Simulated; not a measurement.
# Static equation of state of wurtzite SiC, size series (72 atoms)

The cell holds 72 atoms: 36 Si and 36 C. Cell: a = 9.311 Å, b = 9.311 Å, c = 10.105 Å, α = 90.0°, β = 90.0°, γ = 120.0°. It derives from SiC (wurtzite), repeated 3×3×2. The starting structure: Wurtzite SiC (a = 3.076 Å, c = 5.048 Å), 3 x 3 x 2 conventional cells; every coordinate displaced by a Gaussian of 0.08 Å.

Calculated with an electronic-structure code: Kohn-Sham DFT, PBE, PAW (set soft_2), plane waves; cutoff 420 eV, Γ point, fixed occupations. Cell and atoms were relaxed first, to V0 = 10.538 Å³ an atom at a residual P0 = 0.000 GPa. The cell was then scaled evenly, and the atoms were relaxed at each volume.

| volume (Å³/atom) | pressure (GPa) |
| --- | --- |
| 9.4838 | 27.41 |
| 9.9053 | ? |
| 10.221 | 6.871 |
| 10.854 | -5.927 |
| 11.170 | -11.03 |

**Question.** Fit the third-order Birch–Murnaghan equation to the rows given and interpolate to the withheld row.

Worked fit:

Take the Eulerian strain f = ½[(V0/V)^(2/3) − 1] and the normalised pressure F = (P − P0) / [3f(1 + 2f)^(5/2)]. The third-order Birch–Murnaghan equation is then the line F = B0 + (3/2)B0(B′ − 4) f, so u = f and v = F.

```
      u = f  v = F (GPa)
  0.0363827      210.673
  0.0102571      212.257
-0.00975662      212.700
 -0.0190506      212.681
```

With n = 4: mean u = 0.00445815, mean v = 212.078, Σ(u − ū)² = 0.0018075, Σ(u − ū)(v − v̄) = -0.066837. Slope b = -0.066837 / 0.0018075 = -36.977; intercept a = v̄ − b ū = 212.24.

So B0 = a = 212 GPa and B′ = 4 + 2b/(3a) = 3.88. At the withheld volume f = 0.02106, F = a + b f = 211.5 GPa, and P = P0 + 3f(1 + 2f)^(5/2) F.

Prediction at 9.9053: 14.81 GPa. The run gave 14.82 GPa, so the fit is low by 0.0065 GPa (0.044 % of the value).

B′ = 3.9 lies in the range of 3 to 6 that is common for dense crystals. Among the rows given, the largest miss of the fit is at 9.4838, by 0.029 GPa (0.076 % of the range of the table).

Limits: Static cells at zero temperature; the cell shape is held. The program notes that the SCF threshold of these relaxations is loose for the stress. Only the Γ point is sampled, in a cell whose shortest periodic width is 8 Å.

Measured cost of this study's runs, whether or not they are used above (PBE, SiC, 72 atoms, k-mesh 1×1×1, cutoff 420 eV), all on 4 threads of Arm Neoverse N1, shared host:

| run | runs | wall time |
| --- | --- | --- |
| SCF and DOS | 1 | 8.8 s |
| relaxation of atoms | 5 | 11 to 13 s each |

[Logs are printed without paths, hosts, clocks, repeated set-up lines and the standing remarks that a program may print on its own settings, such as how far it seeks lower states.]

[Hosts, paths, dates, database ids (printed as entryN), source tags and the programs' standing remarks are cut or masked in the printed files.]
